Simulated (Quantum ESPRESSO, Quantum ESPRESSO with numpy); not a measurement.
# Band extrema and thermoelectric coefficients of InP, part 5 of 5

Wanted: the gap, valleys, effective masses and constant-relaxation-time transport of InP.

Quantum ESPRESSO 7.5; DFT PBEsol, scalar-relativistic, plane waves, GBRV ultrasoft pseudopotentials.

So far, gap on the ground-state mesh (eV): step 2 (a first look on a coarse mesh) 0.566; step 3 (relaxing the structure) 0.597. The relaxed cell has a = 5.859 Å (conventional setting).

### 7. Effective masses

Central differences along 13 directions give the curvature at each extremum. Two step lengths are used, which the caption names.

The input, bands.in:

```
&CONTROL
  verbosity = 'high'
  calculation = 'bands'
  prefix      = 'x'
  outdir      = './tmp'
  pseudo_dir  = './pseudo'
/
&SYSTEM
  nbnd = 17
  ibrav       = 0
  nat         = 2
  ntyp        = 2
  ecutwfc     = 40.0
  ecutrho     = 240.0
  occupations = 'fixed'
/
&ELECTRONS
  diago_full_acc = .true.
  diago_thr_init = 1.0d-9
  conv_thr         = 1.0d-12
  mixing_beta      = 0.7
  electron_maxstep = 100
/
ATOMIC_SPECIES
 P      30.9738  P.upf
 In    114.8180  In.upf
CELL_PARAMETERS angstrom
     0.000000000    2.929453468    2.929453468
     2.929453468    0.000000000    2.929453468
     2.929453468    2.929453468    0.000000000
ATOMIC_POSITIONS crystal
 P      0.000000000   0.000000000   0.000000000
 In     0.250000000   0.250000000   0.250000000
K_POINTS crystal
 159
   0.000000000  0.000000000  0.000000000 1
   0.000000000  0.003729896  0.003729896 1
   0.003729896  0.000000000  0.003729896 1
   0.003729896  0.003729896  0.000000000 1
   0.002637435  0.002637435  0.005274870 1
  -0.002637435  0.002637435  0.000000000 1
   0.002637435  0.005274870  0.002637435 1
  -0.002637435  0.000000000  0.002637435 1
      [... 151 more points cut here ...]
```

On the command line:

```console
$ OMP_NUM_THREADS=1 mpirun -n 8 pw.x -nk 8 -in bands.in > bands.out
```

The program printed:

```text
[banner, memory and clock lines left out]
Program PWSCF v.7.5

     Atomic positions and unit cell read from directory:
     ./tmp/x.save/

     Message from routine setup:
     using ibrav=0 with symmetry is DISCOURAGED, use correct ibrav instead

     G-vector sticks info

     bravais-lattice index     =            0
     lattice parameter (alat)  =       7.8289  a.u.
     unit-cell volume          =     339.3020 (a.u.)^3
     number of atoms/cell      =            2
     number of atomic types    =            2
     number of electrons       =        18.00
     number of Kohn-Sham states=           17
     kinetic-energy cutoff     =      40.0000  Ry
     charge density cutoff     =     240.0000  Ry
     Exchange-correlation= SLA  PW   PSX  PSC
                           (   1   4  10   8   0   0   0)

     celldm(1)=   7.828895  celldm(2)=   0.000000  celldm(3)=   0.000000
     celldm(4)=   0.000000  celldm(5)=   0.000000  celldm(6)=   0.000000

     crystal axes: (cart. coord. in units of alat)
               a(1) = (   0.000000   0.707107   0.707107 )
               a(2) = (   0.707107   0.000000   0.707107 )
               a(3) = (   0.707107   0.707107   0.000000 )

     reciprocal axes: (cart. coord. in units 2 pi/alat)
               b(1) = ( -0.707107  0.707107  0.707107 )
               b(2) = (  0.707107 -0.707107  0.707107 )
               b(3) = (  0.707107  0.707107 -0.707107 )

     PseudoPot. # 1 for P  read from file:
     ./pseudo/P.upf
     Pseudo is Ultrasoft + core correction, Zval =  5.0
     Using radial grid of  903 points,  6 beta functions with:
                l(1) =   0
                l(2) =   0
                l(3) =   1
                l(4) =   1
                l(5) =   2
                l(6) =   2
     Q(r) pseudized with  8 coefficients,  rinner =    1.300   1.300   1.300
                                                       1.300   1.300

     PseudoPot. # 2 for In read from file:
     ./pseudo/In.upf
     Pseudo is Ultrasoft + core correction, Zval = 13.0
     Using radial grid of  889 points,  6 beta functions with:
                l(1) =   0
                l(2) =   0
                l(3) =   1
                l(4) =   1
                l(5) =   2
                l(6) =   2
     Q(r) pseudized with  6 coefficients,  rinner =    1.400   1.400   1.400
                                                       1.400   1.400

     atomic species   valence    mass     pseudopotential
     P                 5.00    30.97380     P ( 1.00)
     In               13.00   114.81800     In( 1.00)

     24 Sym. Ops. (no inversion) found

   Cartesian axes

     site n.     atom                  positions (alat units)
         1        P      tau(   1) = (   0.0000000   0.0000000   0.0000000  )
         2        In     tau(   2) = (   0.3535534   0.3535534   0.3535534  )

   Crystallographic axes

     site n.     atom                  positions (cryst. coord.)
         1        P      tau(   1) = (  0.0000000  0.0000000  0.0000000  )
         2        In     tau(   2) = (  0.2500000  0.2500000  0.2500000  )

     number of k points=   159
                       cart. coord. in units 2pi/alat
        k(    1) = (   0.0000000   0.0000000   0.0000000), wk =   0.0125786
        k(    2) = (   0.0052749  -0.0000000   0.0000000), wk =   0.0125786
        k(    3) = (  -0.0000000   0.0052749   0.0000000), wk =   0.0125786
        k(    4) = (  -0.0000000  -0.0000000   0.0052749), wk =   0.0125786
        k(    5) = (   0.0037299   0.0037299  -0.0000000), wk =   0.0125786
        k(    6) = (   0.0037299  -0.0037299  -0.0000000), wk =   0.0125786
        [...]

                       cryst. coord.
        k(    1) = (   0.0000000   0.0000000   0.0000000), wk =   0.0125786
        k(    2) = (   0.0000000   0.0037299   0.0037299), wk =   0.0125786
        k(    3) = (   0.0037299   0.0000000   0.0037299), wk =   0.0125786
        k(    4) = (   0.0037299   0.0037299  -0.0000000), wk =   0.0125786
        k(    5) = (   0.0026374   0.0026374   0.0052749), wk =   0.0125786
        k(    6) = (  -0.0026374   0.0026374  -0.0000000), wk =   0.0125786
        [...]

     Dense  grid:    21331 G-vectors     FFT dimensions: (  40,  40,  40)

     Smooth grid:    11575 G-vectors     FFT dimensions: (  32,  32,  32)

     Dynamical RAM for                 wfc:       0.38 MB

     Dynamical RAM for     wfc (w. buffer):       0.38 MB

     Dynamical RAM for           str. fact:       0.65 MB

     Dynamical RAM for           local pot:       0.00 MB

     Dynamical RAM for          nlocal pot:       0.80 MB

     Dynamical RAM for                qrad:       2.49 MB

     Dynamical RAM for          rho,v,vnew:       2.44 MB

     Dynamical RAM for           G-vectors:       1.31 MB

     Dynamical RAM for          h,s,v(r/c):       0.05 MB

     Dynamical RAM for          <psi|beta>:       0.01 MB

     Dynamical RAM for                 psi:       0.75 MB

     Dynamical RAM for                hpsi:       0.75 MB

     Dynamical RAM for                spsi:       0.75 MB

     Dynamical RAM for      wfcinit/wfcrot:       0.76 MB

     Dynamical RAM for           addusdens:       7.89 MB

     The potential is recalculated from file :
     ./tmp/x.save/charge-density

     Starting wfcs are   13 randomized atomic wfcs +    4 random wfcs

     Band Structure Calculation
     Davidson diagonalization with overlap

     Computing kpt #:     1  of    20 on this pool

     Computing kpt #:     2  of    20 on this pool

     Computing kpt #:     3  of    20 on this pool

     Computing kpt #:     4  of    20 on this pool

     Computing kpt #:     5  of    20 on this pool

     Computing kpt #:     6  of    20 on this pool

     Computing kpt #:     7  of    20 on this pool

     Computing kpt #:     8  of    20 on this pool

     Computing kpt #:     9  of    20 on this pool

     Computing kpt #:    10  of    20 on this pool

     Computing kpt #:    11  of    20 on this pool

     Computing kpt #:    12  of    20 on this pool

     Computing kpt #:    13  of    20 on this pool

     Computing kpt #:    14  of    20 on this pool

     Computing kpt #:    15  of    20 on this pool

     Computing kpt #:    16  of    20 on this pool

     Computing kpt #:    17  of    20 on this pool

     Computing kpt #:    18  of    20 on this pool

     Computing kpt #:    19  of    20 on this pool

     Computing kpt #:    20  of    20 on this pool

     ethr =  1.00E-09,  avg # of iterations = 62.1

     End of band structure calculation

          k = 0.0000 0.0000 0.0000 (  1459 PWs)   bands (ev):

    -7.2615  -7.2615  -7.2615  -7.1069  -7.1069  -4.6644   6.9029   6.9029
     6.9029   7.5001  10.9016  10.9016  10.9016  15.2424  16.3008  16.3008
    17.9319

          k = 0.0053-0.0000 0.0000 (  1459 PWs)   bands (ev):

    -7.2616  -7.2615  -7.2615  -7.1069  -7.1069  -4.6642   6.8978   6.9024
     6.9024   7.5052  10.9008  10.9023  10.9023  15.2436  16.2976  16.3010
    17.9324

          k =-0.0000 0.0053 0.0000 (  1459 PWs)   bands (ev):

    -7.2616  -7.2615  -7.2615  -7.1069  -7.1069  -4.6642   6.8978   6.9024
     6.9024   7.5052  10.9008  10.9023  10.9023  15.2436  16.2976  16.3010
    17.9324

          k =-0.0000-0.0000 0.0053 (  1459 PWs)   bands (ev):

    -7.2616  -7.2615  -7.2615  -7.1069  -7.1069  -4.6642   6.8978   6.9024
     6.9024   7.5052  10.9008  10.9023  10.9023  15.2436  16.2976  16.3010
    17.9324

     [... levels at further points cut ...]
          k = 0.0114-0.0114-0.0114 (  1459 PWs)   bands (ev):

    -7.2619  -7.2614  -7.2614  -7.1069  -7.1069  -4.6613   6.8291   6.8993
     6.8993   7.5645  10.9012  10.9070  10.9070  15.2600  16.2794  16.2794
    17.9135

     XML data file, pseudopotentials, collected wavefunctions
```

Wall time 6.5 s (8 MPI ranks of Intel Xeon at 2.60GHz (Ice Lake), shared host); peak memory 0.08 GiB; 51 s of CPU time.

This step gave:

* gap: 0.5971 eV
* least direct gap at the extrema: 0.5971 eV

Principal masses from central differences at 0.008 and 0.03 1/Å; none where several bands meet, where no mass tensor could be fitted or where the gap at the point is too small for a parabola; 0.04 and 0.08 1/Å away from Γ, extrapolated to zero step, since the plane-wave count jumps with k. Band extrema:

| band | point | k1 | k2 | k3 | valleys in the zone | degeneracy | E - E_VBM (eV) | direct gap there (eV) | m1 (m_e) | m2 (m_e) | m3 (m_e) | DOS mass of one valley (m_e) | conductivity mass (m_e) | non-parabolicity (1/eV) |
| --- | --- | --- | --- | --- | --- | --- | --- | --- | --- | --- | --- | --- | --- | --- |
| conduction | Γ | 0 | 0 | 0 | 1 | 1 | 0.5971 | 0.5971 | 0.0476 | 0.0476 | 0.0476 | 0.0476 | 0.0476 | 1.7 |
| conduction | L | 0 | 0 | -0.5 | 4 | 1 | 1.391 | 2.385 | 0.136 | 0.136 | 2.15 | 0.342 | 0.198 | - |
| valence | Γ | 0 | 0 | 0 | 1 | 3 | 0 | 0.5971 | - | - | - | - | - | - |

Cartesian directions of the cell. Directional masses, by row:

```csv
band,point,branch from the edge,offset from the edge (eV),m along 100 (m_e),m along 010 (m_e),m along 001 (m_e),m along 110 (m_e),m along 101 (m_e),m along 011 (m_e),m along 111 (m_e)
conduction,Γ,1,0,0.0476,0.0476,0.0476,0.0476,0.0476,0.0476,0.0476
conduction,L,1,0,0.198,0.198,0.198,0.362,0.136,0.136,0.152
valence,Γ,1,0,0.422,0.422,0.422,2.53,2.53,2.53,0.951
valence,Γ,2,0,0.422,0.422,0.422,0.422,0.422,0.422,0.951
valence,Γ,3,0,0.0474,0.0474,0.0474,0.0434,0.0434,0.0434,0.0422
```

Band alignment, in eV, zero at the valence-band maximum:

```
              energy (eV)
conduction Γ         0.60
conduction L         1.39
   valence Γ         0.00
   valence Γ         0.00
   valence Γ         0.00
```

The refined gap is 0.597 eV, within a few meV of the value on the ground-state mesh. The valence top is threefold here, which spin–orbit coupling would split.

### 8. Transport from the interpolated bands

The bands are interpolated by star functions and summed on a fine mesh. With rigid bands and one relaxation time τ, the Seebeck coefficient is free of τ and the conductivities scale with it.

This step: DFT PBEsol, scalar-relativistic, plane waves, GBRV ultrasoft pseudopotentials (Quantum ESPRESSO with numpy post-processing).

This step gave:

```
hole density-of-states mass at 300 K     : 1.32 m_e, all valleys
electron density-of-states mass at 300 K : 0.0639 m_e, all valleys; rough where light
gap used                                 : 0.5971 eV
```

Rigid bands, constant relaxation time; rows that the mesh does not resolve are left out; x, y and z agree. Transport, by row, the first 40 of 42 rows:

```csv
T (K),"doping (cm^-3, + holes)",mu - E_VBM (eV),S x (uV/K),sigma/tau x (1/(Ω m s)),kappa_e/tau x (W/(m K s)),S² sigma/tau x (W/(m K² s)),"R_H, B along z (cm³/C)",Lorenz number (1e-8 V²/K²),conductivity mass (m_e),minority/majority carriers,mean S with tau ~ 1/DOS (uV/K)
300,-1.00e21,1.654,-37,1.00e20,7.46e14,1.37e11,-0.00494,2.48,0.281,6.30e-30,6.1
300,-3.00e20,1.469,-51,3.38e19,2.60e14,8.79e10,-0.0176,2.56,0.25,2.70e-26,16.5
300,-1.00e20,1.269,-16.7,1.43e19,1.06e14,3.96e9,-0.0592,2.48,0.197,1.80e-22,11.9
300,-3.00e19,0.9967,-26.4,6.82e18,4.98e13,4.76e9,-0.208,2.44,0.124,2.30e-17,-2.4
300,1.00e17,0.1535,752.6,5.93e15,3.41e10,3.36e9,78,1.92,0.475,1.40e-7,688.2
300,1.00e18,0.0938,554.3,5.93e16,3.41e11,1.82e10,7.79,1.92,0.475,1.40e-9,490.5
300,3.00e18,0.0649,460.1,1.78e17,1.02e12,3.77e10,2.59,1.92,0.474,1.60e-10,396.8
300,1.00e19,0.0323,357.6,5.98e17,3.42e12,7.65e10,0.766,1.91,0.471,1.30e-11,296.7
300,3.00e19,-2.00e-4,266.3,1.82e18,1.03e13,1.29e11,0.247,1.88,0.464,1.20e-12,212.1
300,1.00e20,-0.0445,170.3,6.28e18,3.52e13,1.82e11,0.0687,1.87,0.449,6.80e-14,134.3
300,3.00e20,-0.1076,91,1.91e19,1.18e14,1.58e11,0.0209,2.06,0.443,2.00e-15,67.3
300,1.00e21,-0.2428,42.2,5.77e19,4.12e14,1.02e11,0.00575,2.38,0.489,3.10e-18,22.7
600,-1.00e21,1.637,-72.3,9.78e19,1.43e15,5.10e11,-0.00495,2.44,0.288,2.10e-15,1.8
600,-3.00e20,1.446,-89.9,3.35e19,5.87e14,2.71e11,-0.0177,2.92,0.252,2.80e-13,46.7
600,-1.00e20,1.249,-47.7,1.42e19,2.57e14,3.24e10,-0.0602,3.01,0.198,3.80e-11,21.7
600,-3.00e19,0.9846,-51.8,6.65e18,9.37e13,1.78e10,-0.211,2.35,0.127,2.10e-8,-4
600,-1.00e19,0.8068,-88.8,2.93e18,3.78e13,2.31e10,-0.637,2.15,0.0962,2.00e-6,-41.6
600,-1.00e18,0.5988,-237.5,3.62e17,4.13e12,2.04e10,-6.36,1.9,0.0778,0.0011,-192.6
600,-1.00e17,0.4742,-393.7,4.25e16,1.38e12,6.60e9,-54.6,5.4,-,0.11,-373.2
600,1.00e17,0.3599,243.7,1.16e16,3.56e12,6.90e8,-62.1,51.1,-,0.11,-538
600,1.00e18,0.2468,623.1,6.20e16,1.29e12,2.41e10,6.19,3.47,0.455,0.0014,38.6
600,3.00e18,0.1898,539.5,1.84e17,2.14e12,5.37e10,2.19,1.93,0.459,1.60e-4,398.5
600,1.00e19,0.1266,437.2,6.14e17,6.48e12,1.17e11,0.661,1.76,0.459,1.40e-5,381.7
600,3.00e19,0.067,343.4,1.85e18,1.94e13,2.18e11,0.219,1.75,0.458,1.50e-6,297.4
600,1.00e20,-0.0047,242.1,6.16e18,6.63e13,3.61e11,0.0641,1.79,0.457,1.10e-7,200.9
600,3.00e20,-0.0878,155.3,1.83e19,2.12e14,4.42e11,0.0205,1.93,0.462,7.30e-9,118.6
600,1.00e21,-0.2333,82.8,5.70e19,7.56e14,3.91e11,0.00563,2.21,0.495,1.30e-10,50.5
900,-3.00e20,1.409,-123.1,3.30e19,9.42e14,5.00e11,-0.0181,3.17,0.256,9.90e-9,52.8
900,-1.00e20,1.21,-88.5,1.41e19,4.56e14,1.10e11,-0.0617,3.59,0.2,3.80e-7,24.6
900,-3.00e19,0.9613,-84.3,6.32e18,1.46e14,4.49e10,-0.217,2.57,0.134,3.20e-5,-15.9
900,-1.00e19,0.7794,-129.7,2.71e18,5.31e13,4.55e10,-0.654,2.18,0.104,9.90e-4,-68.4
900,-3.00e18,0.6383,-203.2,9.45e17,2.08e13,3.90e10,-2.12,2.44,0.0913,0.02,-150.9
900,-1.00e18,0.5494,-248.6,3.93e17,1.90e13,2.43e10,-5.14,5.36,-,0.16,-226.4
900,-1.00e17,0.4834,-201.1,2.05e17,2.88e13,8.29e9,-8.76,15.6,-,0.82,-289.3
900,1.00e17,0.4674,-160,1.80e17,3.22e13,4.61e9,-9.28,19.9,-,0.82,-304.7
900,1.00e18,0.4062,134.5,1.42e17,4.04e13,2.56e9,-6.03,31.7,-,0.17,-358.8
900,3.00e18,0.3335,446,2.12e17,2.92e13,4.22e10,0.21,15.3,0.409,0.027,-371.8
900,1.00e19,0.2413,471.2,6.09e17,1.87e13,1.35e11,0.552,3.41,0.464,0.0026,-70
900,3.00e19,0.1541,390.7,1.80e18,3.18e13,2.75e11,0.203,1.96,0.47,2.80e-4,246.6
900,1.00e20,0.0531,290.4,5.97e18,9.81e13,5.03e11,0.0609,1.83,0.472,2.30e-5,235.7
```

Mean of the diagonal. The Seebeck coefficient by p-type doping:

| p-type doping (cm^-3) | 300 K (μV/K) | 600 K (μV/K) | 900 K (μV/K) |
| --- | --- | --- | --- |
| 1.0e17 | 753 | 244 | -160 |
| 1.0e18 | 554 | 623 | 134 |
| 3.0e18 | 460 | 540 | 446 |
| 1.0e19 | 358 | 437 | 471 |
| 3.0e19 | 266 | 343 | 391 |
| 1.0e20 | 170 | 242 | 290 |
| 3.0e20 | 91 | 155 | 201 |
| 1.0e21 | 42.2 | 82.8 | 118 |

Density of states against energy, zero at the valence-band maximum; read off at these points:

energy (eV), density of states (states/eV/cell) and a bar:
```
    -1.50       1.60 ############################
    -1.44       1.63 #############################
    -1.40       1.52 ###########################
    -1.34       1.70 ##############################
    -1.30       1.61 #############################
    -1.20       1.56 ############################
    -1.10       1.43 #########################
    -1.00       1.52 ###########################
    -0.90       1.12 ####################
    -0.80       0.91 ################
    -0.70       0.78 ##############
    -0.60       0.67 ############
    -0.50       0.57 ##########
    -0.40       0.45 ########
    -0.30       0.40 #######
    -0.20       0.29 #####
    -0.10       0.19 ###
     0.00       0.02 
     0.10       0.00 
     0.20       0.00 
     0.30       0.00 
     0.40       0.00 
     0.50       0.00 
     0.60       0.00 
     0.70       0.00 
     0.80       0.00 
     0.90       0.00 
     1.00       0.01 
     1.10       0.01 
     1.20       0.02 
     1.30       0.02 
     1.40       0.05 #
     1.50       0.13 ##
     1.60       0.21 ####
     1.70       0.41 #######
     1.80       0.58 ##########
     1.90       0.60 ###########
     2.00       0.83 ###############
```

The hot, lightly doped rows show conduction by both carriers. Its onset is set by the gap, which a semilocal level does not get right.

Settings: bands on 18×18×18 points, 1247 star functions (5 a point), sums on 108×108×108; no shift of the gap.

The thermal density-of-states mass of electrons, 0.064 mₑ, differs from 0.048 mₑ from the curvature and the valley count: the sum on the mesh is rough for so light a band.

### 9. What came out

```yaml
gap: 0.597 eV, direct
valence_band_maximum: Γ
conduction_band_minimum: Γ
electron_masses_m: 0.0476, 0.0476, 0.0476
hole_masses_along_100_from_the_top_branch_down_m: 0.422, 0.422, 0.0474
hole_masses_along_111_from_the_top_branch_down_m: 0.951, 0.951, 0.0422
seebeck_coefficient_at_300_k_p_type_1e19_cm_minus3_x_y_z: 358, 358, 358 µV/K
```

**Reading.** InP has a direct gap of 0.60 eV at this level, from Γ to Γ, with conductivity masses of 0.048 mₑ (from the curvature) for electrons and 0.47 mₑ (thermal average) for holes. The conduction valley is nearly isotropic. It turns non-parabolic quickly (1.7 per eV), so the mass rises with filling. The valence top is 3-fold degenerate, so holes have several branches whose masses depend on direction. Spin–orbit coupling, left out here, would split a branch off, which lowers the hole density of states and the p-type Seebeck coefficient. At 1e20 cm⁻³ and 300 K the power factor over τ is larger for holes, by a factor of 46; equal relaxation times are assumed, which favours heavy bands. At low doping and high temperature, carriers excited across this gap cut the Seebeck coefficient and raise the Lorenz number. In a two-band k·p picture mₑ/m* = 1 + E_P/E_g, which gives a Kane energy of 12 eV: the mass scales with the gap, so a level that opens the gap makes the electrons heavier. Between 1e17 and 1e18 cm⁻³ the Seebeck coefficient of holes falls by 198 µV/K, the (k/e) ln 10 = 198 µV/K a decade of a non-degenerate gas. The Lorenz number goes from 1.92 there (1.86 for one parabolic band at constant τ) to 2.38 at 1e21 cm⁻³, near the degenerate limit of 2.44, in 1e-8 V²/K². Semilocal functionals usually give gaps that are too small, and light masses that are too light along with them. Spin–orbit coupling is left out, which can shift and split bands of the heavier elements.

[Launcher and loader lines and one remark on files are left out of these logs.]

[Logs are printed without paths, hosts, clocks, repeated set-up lines and the standing remarks that a program may print on its own settings, such as how far it seeks lower states.]

[Hosts, paths, dates, database ids (printed as entryN), source tags and the programs' standing remarks are cut or masked in the printed files.]
